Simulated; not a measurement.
## I on Pt(111): change of the work function

How does I on the top site change the work function of Pt(111) as the layer fills?

Method: plane-wave DFT, PBE, built-in PAW.

## 1. Set-up

The cell holds 4 atoms: 4 Pt. Cell: a = 2.772 Å, b = 2.772 Å, c = 24.790 Å, α = 90.0°, β = 90.0°, γ = 60.0°. Vacuum lies along c.

## 2. The clean slab

The bare slab comes first, as the zero from which every change is counted. The two lowest layers are held at bulk places and the upper ones relax. The dipole correction removes the false field that a one-sided slab makes across the periodic vacuum, so each face gets a flat vacuum level of its own.

input.yaml

```yaml
crystal:
  lattice:
    - [2.7718585823, 0.0, 0.0]
    - [1.3859292911, 2.4004999479, 0.0]
    - [0.0, 0.0, 24.7896391657]
  atoms:
    - { symbol: Pt, position: [0.0, 0.0, 0.3630549013] }
    - { symbol: Pt, position: [0.3333333333, 0.3333333333, 0.4543516338] }
    - { symbol: Pt, position: [0.6666666667, 0.6666666667, 0.5456483662] }
    - { symbol: Pt, position: [0.0, 0.0, 0.6369450987] }
kpoints:
  mp_grid: { grid: [12, 12, 1] }
hamiltonian:
  xc: pbe
scf:
  occupations: { method: fermi_dirac, width: 0.1 }
  convergence: { dr2_threshold: 1.0e-08 }
efield:
  axis: 3
  dipole_correction: true
  ramp_position: 0.97
  ramp_width: 0.06
relax:
  f_tol: 0.02
  max_steps: 60
  constraints: [{ sites: [0, 1] }]
output:
  write_potential: true
  write_density: true
  volumetric_format: npy
```

Started as:

```console
dft run input.yaml --threads 4 --pin off --max-ram 12288MiB --backend cpu --events-out ev --progress --plain --runs-dir out
```

Numbers of over 12 decimals in the logs are rounded to 6 here.

Log:

```text
Engine: dft, aarch64-unknown-linux-gnu
Pseudopotentials: kind: paw
Pseudopotential: Pt, paw, valence charge 18, recommended cutoff 420 eV (normal), Pt.paw
Functional definition: PBE
  parameter kappa = 0.804
  parameter beta = 0.066725
  exchange = pbe_x(kappa = kappa, mu = beta*pi^2/3)
  correlation = pbe_c(beta = beta)
Crystal: 4 atoms, lattice volume = 164.946 Å³
Basis set: ecut = 420 eV, 3263 PW (Γ), exchange–correlation on 40×40×360 points (8 copies of the dense FFT grid, shifted against one another)
Bands: 44, of which v1, the nominal top of the filled ones, is band 36 counted from 1 (35 counted from 0)
Symmetry: 6 space group operations
k-points: 19 of 144 (time reversal used)
Non-local potential: Pt, projectors of the file, l = 0: 3, l = 1: 2, l = 2: 2, l = 3: 1
PAW form: soft (Blöchl's): semilocal exchange-correlation on the pseudo side does not see the compensation charge
PAW one-centre angular grid: Pt, 590 points (default); XC on 64 Gauss nodes
Initial density: superposition of atomic densities (neutral atoms: chi_scale 0, normalization atom), corrected by the library's trained network
Initial wavefunctions: pseudopotential atomic-orbital guess
Functional: x = pbe(κ = 0.804, μ = 0.219515), c = pbe(β = 0.066725)
SCF iter   1: F=—  HF=-50090.991717 eV  |F-HF|=—  |Δ(HF+E_count)|=         —  Δρ=5.75e-3  dr2=3.09e-1  ethr=1.77e-3  p=-0.000 e·Å  D=-7.16e-15 V/Å  ΔV_dip=0.00 eV  dr2_dipole=3.81e-7  V_vac-E_F(+/−)=5.23/5.23 eV  ⟨swp⟩=8.8  Hψ=3876  notcnv=0  defer=3
efield: sawtooth ramp at fractional position 0.9700 (set: `efield.ramp_position`, or a place that a band, a saddle search or an elastic batch's reference lends), width 0.0600; the density the first Hamiltonian is built on has a dipole p = -0.000 e·Å; the dipole correction subtracts the counter field D = -7.16e-15 V/Å, which shifts the + side's vacuum level by +0.00 eV against the − side's; the planar-averaged density in the ramp window peaks in size at 7.4e-6 e/Å³
preconditioner: auto → LDOS  [metal: Δε(μ)=0.021 eV  Ē_g=7.789 eV  σ=0.100 eV  W_gap=0.05  n_scr=18 (ndim 8)  ℏωp=18.3 eV  f_vac=0.582  D(μ)=6.47/eV (n_scr^D=38)  β→1.0]
SCF iter   2: F=—  HF=-50090.990102 eV  |F-HF|=—  |Δ(HF+E_count)|=   1.61e-3  Δρ=3.29e-3  dr2=3.42e-2  ethr=4.29e-4  p=-0.000 e·Å  D=-9.35e-6 V/Å  ΔV_dip=0.00 eV  dr2_dipole=9.91e-8  V_vac-E_F(+/−)=5.71/5.71 eV  ⟨swp⟩=2.5  Hψ=1067  notcnv=0  defer=17
SCF iter   3: F=—  HF=-50090.987444 eV  |F-HF|=—  |Δ(HF+E_count)|=   2.66e-3  Δρ=1.41e-3  dr2=2.98e-2  ethr=4.75e-5  p=0.000 e·Å  D=7.75e-6 V/Å  ΔV_dip=-0.00 eV  dr2_dipole=2.74e-8  V_vac-E_F(+/−)=5.60/5.60 eV  ⟨swp⟩=2.6  Hψ=1528  notcnv=0  defer=17
SCF iter   4: F=—  HF=-50090.985222 eV  |F-HF|=—  |Δ(HF+E_count)|=   2.22e-3  Δρ=6.04e-4  dr2=1.66e-3  ethr=4.14e-5  p=-0.000 e·Å  D=-5.42e-7 V/Å  ΔV_dip=0.00 eV  dr2_dipole=9.16e-11  V_vac-E_F(+/−)=5.69/5.69 eV  ⟨swp⟩=2.1  Hψ=1183  notcnv=0  defer=17
SCF iter   5: F=—  HF=-50090.985125 eV  |F-HF|=—  |Δ(HF+E_count)|=   9.70e-5  Δρ=2.71e-4  dr2=8.45e-5  ethr=2.30e-6  p=-0.000 e·Å  D=-3.90e-7 V/Å  ΔV_dip=0.00 eV  dr2_dipole=9.10e-10  V_vac-E_F(+/−)=5.68/5.68 eV  ⟨swp⟩=2.7  Hψ=1289  notcnv=0  defer=17
SCF iter   6: F=—  HF=-50090.985171 eV  |F-HF|=—  |Δ(HF+E_count)|=   4.56e-5  Δρ=4.16e-5  dr2=6.87e-6  ethr=1.17e-7  p=-0.000 e·Å  D=-3.58e-7 V/Å  ΔV_dip=0.00 eV  dr2_dipole=4.46e-10  V_vac-E_F(+/−)=5.66/5.66 eV  ⟨swp⟩=2.3  Hψ=1289  notcnv=0  defer=17
SCF iter   7: F=—  HF=-50090.985173 eV  |F-HF|=—  |Δ(HF+E_count)|=   1.85e-6  Δρ=1.19e-5  dr2=1.38e-7  ethr=9.54e-9  p=-0.000 e·Å  D=-5.42e-8 V/Å  ΔV_dip=0.00 eV  dr2_dipole=9.52e-11  V_vac-E_F(+/−)=5.66/5.66 eV  ⟨swp⟩=2.1  Hψ=1237  notcnv=0  defer=15
SCF iter   8: F=-50090.985173 eV  HF=-50090.985173 eV  |F-HF|=5.49e-8  |Δ(HF+E_count)|=   2.85e-7  Δρ=3.95e-6  dr2=8.81e-9  ethr=1.39e-11  p=-0.000 e·Å  D=-3.69e-9 V/Å  ΔV_dip=0.00 eV  dr2_dipole=1.60e-11  V_vac-E_F(+/−)=5.66/5.66 eV  ⟨swp⟩=8.6  Hψ=6861  notcnv=0
SCF 1 converged in 8 iterations: F = -50090.985173 eV  dr2 = 8.81e-9
  greatest PAW one-centre occupation: 1.000 electrons in one spin orbital (limit 2), on the Pt atom at site 2 (counted from 0), in its partial waves of l = 0
relax step   1: F+E_penalty+E_count = -50090.98517332 eV  Δ(F+E_penalty+E_count) = +0.000e0 eV  max|allowed force component| = 4.882e-1 eV/Å  Δτ_max = 0.0000 Å  (8 SCF iters, accepted)
Initial density: handed on by an earlier stage of this run
Initial wavefunctions: those handed on with the density
iter 1 solved again at ethr=6.41e-4 eV; its pass at ethr=3.10e-3 eV (dr2=4.62e-1 eV) is discarded
SCF iter   1: F=—  HF=-50091.029097 eV  |F-HF|=—  |Δ(HF+E_count)|=         —  Δρ=1.16e-2  dr2=4.80e-1  ethr=6.41e-4  p=0.000 e·Å  D=2.66e-7 V/Å  ΔV_dip=-0.00 eV  dr2_dipole=1.45e-1  V_vac-E_F(+/−)=5.71/5.71 eV  ⟨swp⟩=1.3  Hψ=3370  notcnv=0  defer=8
efield: sawtooth ramp at fractional position 0.9700 (set: `efield.ramp_position`, or a place that a band, a saddle search or an elastic batch's reference lends), width 0.0600; the density the first Hamiltonian is built on has a dipole p = 0.000 e·Å; the dipole correction subtracts the counter field D = 2.66e-7 V/Å, which shifts the + side's vacuum level by -0.00 eV against the − side's; the planar-averaged density in the ramp window peaks in size at 3.0e-6 e/Å³
preconditioner: auto → LDOS  [metal: Δε(μ)=0.019 eV  Ē_g=7.721 eV  σ=0.100 eV  W_gap=0.05  n_scr=18 (ndim 8)  ℏωp=18.3 eV  f_vac=0.575  D(μ)=6.64/eV (n_scr^D=50)  β→1.0]
SCF iter   2: F=—  HF=-50091.023852 eV  |F-HF|=—  |Δ(HF+E_count)|=   5.24e-3  Δρ=5.67e-3  dr2=1.45e-1  ethr=6.41e-4  p=0.004 e·Å  D=4.87e-3 V/Å  ΔV_dip=-0.12 eV  dr2_dipole=2.41e-2  V_vac-E_F(+/−)=5.55/5.67 eV  ⟨swp⟩=2.2  Hψ=1413  notcnv=0  defer=8
SCF iter   3: F=—  HF=-50091.004026 eV  |F-HF|=—  |Δ(HF+E_count)|=   1.98e-2  Δρ=2.86e-3  dr2=4.20e-2  ethr=2.02e-4  p=-0.007 e·Å  D=-7.20e-3 V/Å  ΔV_dip=0.18 eV  dr2_dipole=8.42e-5  V_vac-E_F(+/−)=5.86/5.68 eV  ⟨swp⟩=2.5  Hψ=1442  notcnv=0  defer=8
SCF iter   4: F=—  HF=-50090.997103 eV  |F-HF|=—  |Δ(HF+E_count)|=   6.92e-3  Δρ=9.64e-4  dr2=2.01e-3  ethr=5.84e-5  p=-0.003 e·Å  D=-3.38e-3 V/Å  ΔV_dip=0.08 eV  dr2_dipole=4.64e-5  V_vac-E_F(+/−)=5.76/5.68 eV  ⟨swp⟩=2.2  Hψ=1278  notcnv=0  defer=9
SCF iter   5: F=—  HF=-50090.996566 eV  |F-HF|=—  |Δ(HF+E_count)|=   5.37e-4  Δρ=2.91e-4  dr2=3.62e-4  ethr=2.79e-6  p=-0.003 e·Å  D=-2.80e-3 V/Å  ΔV_dip=0.07 eV  dr2_dipole=2.93e-5  V_vac-E_F(+/−)=5.74/5.68 eV  ⟨swp⟩=2.4  Hψ=1502  notcnv=0  defer=14
[...]
SCF iter   5: F=—  HF=-50091.007567 eV  |F-HF|=—  |Δ(HF+E_count)|=   1.08e-4  Δρ=1.80e-4  dr2=2.14e-4  ethr=1.16e-6  p=-0.001 e·Å  D=-7.97e-4 V/Å  ΔV_dip=0.02 eV  dr2_dipole=3.83e-6  V_vac-E_F(+/−)=5.69/5.67 eV  ⟨swp⟩=3.1  Hψ=1402  notcnv=0  defer=18
SCF iter   6: F=—  HF=-50091.007565 eV  |F-HF|=—  |Δ(HF+E_count)|=   1.81e-6  Δρ=9.20e-5  dr2=5.87e-5  ethr=2.97e-7  p=-0.001 e·Å  D=-1.00e-3 V/Å  ΔV_dip=0.02 eV  dr2_dipole=6.27e-8  V_vac-E_F(+/−)=5.70/5.67 eV  ⟨swp⟩=1.1  Hψ=836  notcnv=0  defer=18
SCF iter   7: F=—  HF=-50091.007553 eV  |F-HF|=—  |Δ(HF+E_count)|=   1.18e-5  Δρ=3.49e-5  dr2=1.06e-5  ethr=8.15e-8  p=-0.001 e·Å  D=-1.10e-3 V/Å  ΔV_dip=0.03 eV  dr2_dipole=8.90e-8  V_vac-E_F(+/−)=5.70/5.67 eV  ⟨swp⟩=1.2  Hψ=849  notcnv=0  defer=18
SCF iter   8: F=—  HF=-50091.007547 eV  |F-HF|=—  |Δ(HF+E_count)|=   6.41e-6  Δρ=1.21e-5  dr2=9.31e-7  ethr=1.47e-8  p=-0.001 e·Å  D=-1.07e-3 V/Å  ΔV_dip=0.03 eV  dr2_dipole=4.31e-9  V_vac-E_F(+/−)=5.70/5.67 eV  ⟨swp⟩=1.3  Hψ=862  notcnv=0  defer=18
SCF iter   9: F=—  HF=-50091.007565 eV  |F-HF|=—  |Δ(HF+E_count)|=   1.86e-5  Δρ=4.45e-6  dr2=4.79e-8  ethr=1.29e-9  p=-0.001 e·Å  D=-1.05e-3 V/Å  ΔV_dip=0.03 eV  dr2_dipole=1.77e-11  V_vac-E_F(+/−)=5.70/5.67 eV  ⟨swp⟩=2.0  Hψ=1206  notcnv=0  defer=17
SCF iter  10: F=-50091.007565 eV  HF=-50091.007565 eV  |F-HF|=8.49e-9  |Δ(HF+E_count)|=   3.09e-8  Δρ=1.25e-6  dr2=6.34e-9  ethr=1.39e-11  p=-0.001 e·Å  D=-1.05e-3 V/Å  ΔV_dip=0.03 eV  dr2_dipole=6.37e-10  V_vac-E_F(+/−)=5.70/5.67 eV  ⟨swp⟩=10.8  Hψ=6133  notcnv=0
SCF 3 converged in 10 iterations: F = -50091.007565 eV  dr2 = 6.34e-9
relax step   3: F+E_penalty+E_count = -50091.00756550 eV  Δ(F+E_penalty+E_count) = -1.103e-2 eV  max|allowed force component| = 7.115e-2 eV/Å  Δτ_max = 0.0918 Å  (10 SCF iters, accepted)
SCF iter   1: F=—  HF=-50091.008192 eV  |F-HF|=—  |Δ(HF+E_count)|=         —  Δρ=8.74e-4  dr2=5.06e-3  ethr=8.17e-5  p=-0.001 e·Å  D=-1.05e-3 V/Å  ΔV_dip=0.03 eV  dr2_dipole=1.69e-3  V_vac-E_F(+/−)=5.70/5.68 eV  ⟨swp⟩=2.1  Hψ=1462  notcnv=0  defer=18
efield: sawtooth ramp at fractional position 0.9700 (set: `efield.ramp_position`, or a place that a band, a saddle search or an elastic batch's reference lends), width 0.0600; the density the first Hamiltonian is built on has a dipole p = -0.001 e·Å; the dipole correction subtracts the counter field D = -1.05e-3 V/Å, which shifts the + side's vacuum level by +0.03 eV against the − side's; the planar-averaged density in the ramp window peaks in size at 2.0e-6 e/Å³
preconditioner: auto → LDOS  [metal: Δε(μ)=0.023 eV  Ē_g=7.759 eV  σ=0.100 eV  W_gap=0.06  n_scr=18 (ndim 8)  ℏωp=18.3 eV  f_vac=0.578  D(μ)=6.69/eV (n_scr^D=50)  β→1.0]
SCF iter   2: F=—  HF=-50091.008116 eV  |F-HF|=—  |Δ(HF+E_count)|=   7.63e-5  Δρ=3.88e-4  dr2=1.13e-3  ethr=7.03e-6  p=-0.001 e·Å  D=-6.34e-4 V/Å  ΔV_dip=0.02 eV  dr2_dipole=3.13e-4  V_vac-E_F(+/−)=5.69/5.67 eV  ⟨swp⟩=2.1  Hψ=1263  notcnv=0  defer=18
SCF iter   3: F=—  HF=-50091.008027 eV  |F-HF|=—  |Δ(HF+E_count)|=   8.81e-5  Δρ=2.54e-4  dr2=3.19e-4  ethr=1.57e-6  p=-0.002 e·Å  D=-1.78e-3 V/Å  ΔV_dip=0.04 eV  dr2_dipole=1.14e-6  V_vac-E_F(+/−)=5.72/5.67 eV  ⟨swp⟩=2.1  Hψ=1334  notcnv=0  defer=18
SCF iter   4: F=—  HF=-50091.007979 eV  |F-HF|=—  |Δ(HF+E_count)|=   4.87e-5  Δρ=5.52e-5  dr2=1.73e-5  ethr=4.43e-7  p=-0.001 e·Å  D=-1.25e-3 V/Å  ΔV_dip=0.03 eV  dr2_dipole=8.32e-7  V_vac-E_F(+/−)=5.70/5.67 eV  ⟨swp⟩=2.6  Hψ=1384  notcnv=0  defer=18
SCF iter   5: F=—  HF=-50091.007980 eV  |F-HF|=—  |Δ(HF+E_count)|=   1.25e-6  Δρ=2.60e-5  dr2=4.55e-6  ethr=2.40e-8  p=-0.001 e·Å  D=-1.28e-3 V/Å  ΔV_dip=0.03 eV  dr2_dipole=1.21e-7  V_vac-E_F(+/−)=5.70/5.67 eV  ⟨swp⟩=2.7  Hψ=1356  notcnv=0  defer=18
SCF iter   6: F=—  HF=-50091.007983 eV  |F-HF|=—  |Δ(HF+E_count)|=   2.75e-6  Δρ=1.36e-5  dr2=1.32e-6  ethr=6.32e-9  p=-0.001 e·Å  D=-1.27e-3 V/Å  ΔV_dip=0.03 eV  dr2_dipole=2.79e-9  V_vac-E_F(+/−)=5.70/5.67 eV  ⟨swp⟩=1.2  Hψ=826  notcnv=0  defer=18
SCF iter   7: F=—  HF=-50091.007983 eV  |F-HF|=—  |Δ(HF+E_count)|=   1.03e-7  Δρ=5.23e-6  dr2=2.30e-7  ethr=1.84e-9  p=-0.001 e·Å  D=-1.26e-3 V/Å  ΔV_dip=0.03 eV  dr2_dipole=3.75e-9  V_vac-E_F(+/−)=5.70/5.67 eV  ⟨swp⟩=1.2  Hψ=830  notcnv=0  defer=18
SCF iter   8: F=—  HF=-50091.007983 eV  |F-HF|=—  |Δ(HF+E_count)|=   2.13e-8  Δρ=1.98e-6  dr2=1.77e-8  ethr=3.19e-10  p=-0.001 e·Å  D=-1.27e-3 V/Å  ΔV_dip=0.03 eV  dr2_dipole=2.49e-10  V_vac-E_F(+/−)=5.70/5.67 eV  ⟨swp⟩=1.3  Hψ=909  notcnv=0  defer=18
SCF iter   9: F=-50091.007983 eV  HF=-50091.007983 eV  |F-HF|=3.28e-9  |Δ(HF+E_count)|=   1.65e-8  Δρ=5.76e-7  dr2=7.83e-10  ethr=1.39e-11  p=-0.001 e·Å  D=-1.27e-3 V/Å  ΔV_dip=0.03 eV  dr2_dipole=4.15e-12  V_vac-E_F(+/−)=5.70/5.67 eV  ⟨swp⟩=9.9  Hψ=5738  notcnv=0
SCF 4 converged in 9 iterations: F = -50091.007983 eV  dr2 = 7.83e-10
relax step   4: F+E_penalty+E_count = -50091.00798290 eV  Δ(F+E_penalty+E_count) = -4.174e-4 eV  max|allowed force component| = 3.487e-4 eV/Å  Δτ_max = 0.0131 Å  (9 SCF iters, accepted)
NSCF: frozen V_eff on 19 k-points
the band table was solved once a step of the walk had ended and its energy, with any forces and stress, was formed, with the checks that follow a solve (4584 applications of the Hamiltonian). They found nothing against the state; the energy, forces and stress were not computed again (output.eigenvalues in the input reference)
SCF converged after 9 iterations
Free energy (F): -50091.007983 eV
Harris-Foulkes:  -50091.007983 eV  (|F-HF|=3.28e-9)
Internal energy: -50090.790083 eV  (E = F + TS)
E sigma→0 (E₀):  -50090.899033 eV
Entropy (-TS):   -0.217900 eV (-54.475 meV/atom)
Fermi energy:    4.900471 eV
Dipole field:    D = -0.001269 V/Å  (p = -0.001156 e·Å, saw-weighted, corrected)
Work function:   Φ+ = 5.7030 eV   Φ− = 5.6716 eV
Levels:          The Fermi level and band energies are counted from a zero that moves with the ramp; work functions are not
--- Per-component energies (eV) ---
  E_band       = -1818.910560
  E_kinetic    = 2546.761399
  E_local      = -123966.042925  (includes V_loc(G=0)·N_el)
  E_nonlocal   = 800.189997
  E_hartree    = 60581.101335
  E_xc         = -1044.614578
  E_vxc        = -1207.827318  (∫ρ·V_xc dr)
  E_paw        = -37816.082999  (= ΣΔE_a)
  E_vpaw       = -1154.195293  (= ΣTr[D̂ρ^β])
  E_aug_tail   = 0.000812  (compensation charges beyond the density's cutoff)
  E_efield     = 0.000001  (sawtooth field / dipole correction)
  E_vefield    = 0.003642  (∫n·V_field dr)
  E_ewald      = 48807.896875
  E_smearing   = -0.217900  (= −TS)
  E_closure    = -0.000000  (closes the sum)
  Σ components = -50091.007983   (vs F -50091.007983, Δ=0.00e0)
--- Forces (eV/Å), atoms counted from 1 ---
  atom   1  Pt    -0.00000000    -0.00000000    -0.48014120
  atom   2  Pt     0.00000000    -0.00000000     0.47992532
  atom   3  Pt    -0.00000000    -0.00000000     0.00034872
  atom   4  Pt     0.00000000     0.00000000    -0.00014185
  max |Σ_I F_I| component: 9.01e-6 eV/Å
--- Band table (eV; the first three rows and the last of 19) ---
  k-point 0: bands = [... 32 lower, 3.3721, 3.7295, 3.7295, 4.4538, 4.4538, 4.4677, 4.8736, 4.8736, ... 4 higher]
  k-point 1: bands = [... 32 lower, 3.2564, 3.5694, 3.7370, 3.8498, 4.2372, 4.4477, 4.8839, 5.4119, ... 4 higher]
  k-point 2: bands = [... 32 lower, 3.0456, 3.1540, 3.4980, 3.7132, 4.4250, 4.6025, 4.9064, 6.3631, ... 4 higher]
  k-point 18: bands = [... 32 lower, 4.2535, 4.5924, 4.6084, 4.6216, 9.8513, 9.8824, 9.8903, 10.6257, ... 4 higher]
--- Relaxed structure (4 steps of the walk, 4 accepted, 0 SCFs on fresh bases) ---
  F+E_penalty+E_count = -50091.00798290 eV   max|allowed force component| = 3.487e-4 eV/Å
  atoms:
    - { symbol: Pt, position: [0.0, 0.0, 0.363055] }
    - { symbol: Pt, position: [0.333333, 0.333333, 0.454352] }
    - { symbol: Pt, position: [0.666667, 0.666667, 0.547405] }
    - { symbol: Pt, position: [1.786073762132227e-18, -8.930368810661091e-19, 0.641619] }
```

Wall time 16 s (4 threads of Arm Neoverse V1, shared host); peak memory 0.49 GiB; 64 s of CPU time.

The steps of the relaxation:

| step | energy less that of the first step (eV) | largest force component (eV/Å) |
| --- | --- | --- |
| 1 | 0.0000 | 0.4882 |
| 2 | -0.0114 | 0.3306 |
| 3 | -0.0224 | 0.0711 |
| 4 | -0.0228 | 0.0003 |

The run keeps the 6 symmetry operations that it works with, so distortions that break them were not tested.

The atoms that moved most (Å):

| atom | dx | dy | dz | length |
| --- | --- | --- | --- | --- |
| Pt4 | 0.000 | 0.000 | 0.116 | 0.116 |
| Pt3 | 0.000 | 0.000 | 0.044 | 0.044 |

The relaxed structure:

```cif
data_structure
_symmetry_space_group_name_H-M 'P 1'
_symmetry_Int_Tables_number 1
_cell_length_a 2.7719
_cell_length_b 2.7719
_cell_length_c 24.7896
_cell_angle_alpha 90.000
_cell_angle_beta 90.000
_cell_angle_gamma 60.000
_cell_volume 164.95
loop_
_atom_site_label
_atom_site_type_symbol
_atom_site_fract_x
_atom_site_fract_y
_atom_site_fract_z
_atom_site_occupancy
Pt1 Pt 0.00000 0.00000 0.36305 1
Pt2 Pt 0.33333 0.33333 0.45435 1
Pt3 Pt 0.66667 0.66667 0.54741 1
Pt4 Pt 0.00000 0.00000 0.64162 1
```

Numbers from this step:

- energy at zero smearing: -50090.8990 eV
- work function, upper face: 5.703 eV
- work function, lower face: 5.672 eV
- dipole along the normal: -0.001156 e·Å
- step between the vacuum levels: 0.03145 eV

Running mean over 2.263 Å of the planar mean; the ramp of the sawtooth is left out. The electron's electrostatic potential energy less the Fermi level by z:

z (Å), electron's electrostatic potential energy less the Fermi level (eV) and a bar from the least value:
```
      3.5        5.7 ##############################
      4.0        5.7 ##############################
      4.5        5.7 ##############################
      5.0        5.7 ##############################
      5.5        5.7 ##############################
      6.0        5.6 ##############################
      6.5        5.4 ##############################
      7.0        4.6 ############################
      7.5        1.2 ######################
      8.0       -5.0 ############
      8.5      -10.0 ####
      9.0      -11.6 #
      9.5      -11.9 
     10.0      -12.1 
     10.5      -12.1 
     11.0      -12.2 
     11.5      -12.1 
     12.0      -11.8 #
     12.5      -11.7 #
     13.0      -11.9 
     13.5      -12.1 
     14.0      -11.8 #
     14.5      -11.2 ##
     15.0      -11.2 ##
     15.5      -11.5 #
     16.0      -11.3 #
     16.5       -9.2 #####
     17.0       -3.7 ##############
     17.5        2.2 ########################
     18.0        4.9 #############################
     18.5        5.5 ##############################
     19.0        5.7 ##############################
     19.5        5.7 ##############################
     20.0        5.7 ##############################
     20.5        5.7 ##############################
     21.0        5.7 ##############################
     21.5        5.7 ##############################
```

The relaxation took 4 steps and lowered the energy by 0.023 eV; the largest force on the free atoms ends at 3.5e-4 eV/Å.

The work function of the upper face is 5.70 eV.

[end of part 1 of 5]

[Logs are printed without paths, hosts, clocks, repeated set-up lines and the standing remarks that a program may print on its own settings, such as how far it seeks lower states.]

[Hosts, paths, dates, database ids (printed as entryN), source tags and the programs' standing remarks are cut or masked in the printed files.]

[Maps of the electrostatic potential energy from the program leave out the sawtooth potential of an applied field or a dipole correction, so their vacuum need not be flat; planar profiles and work functions include it.]
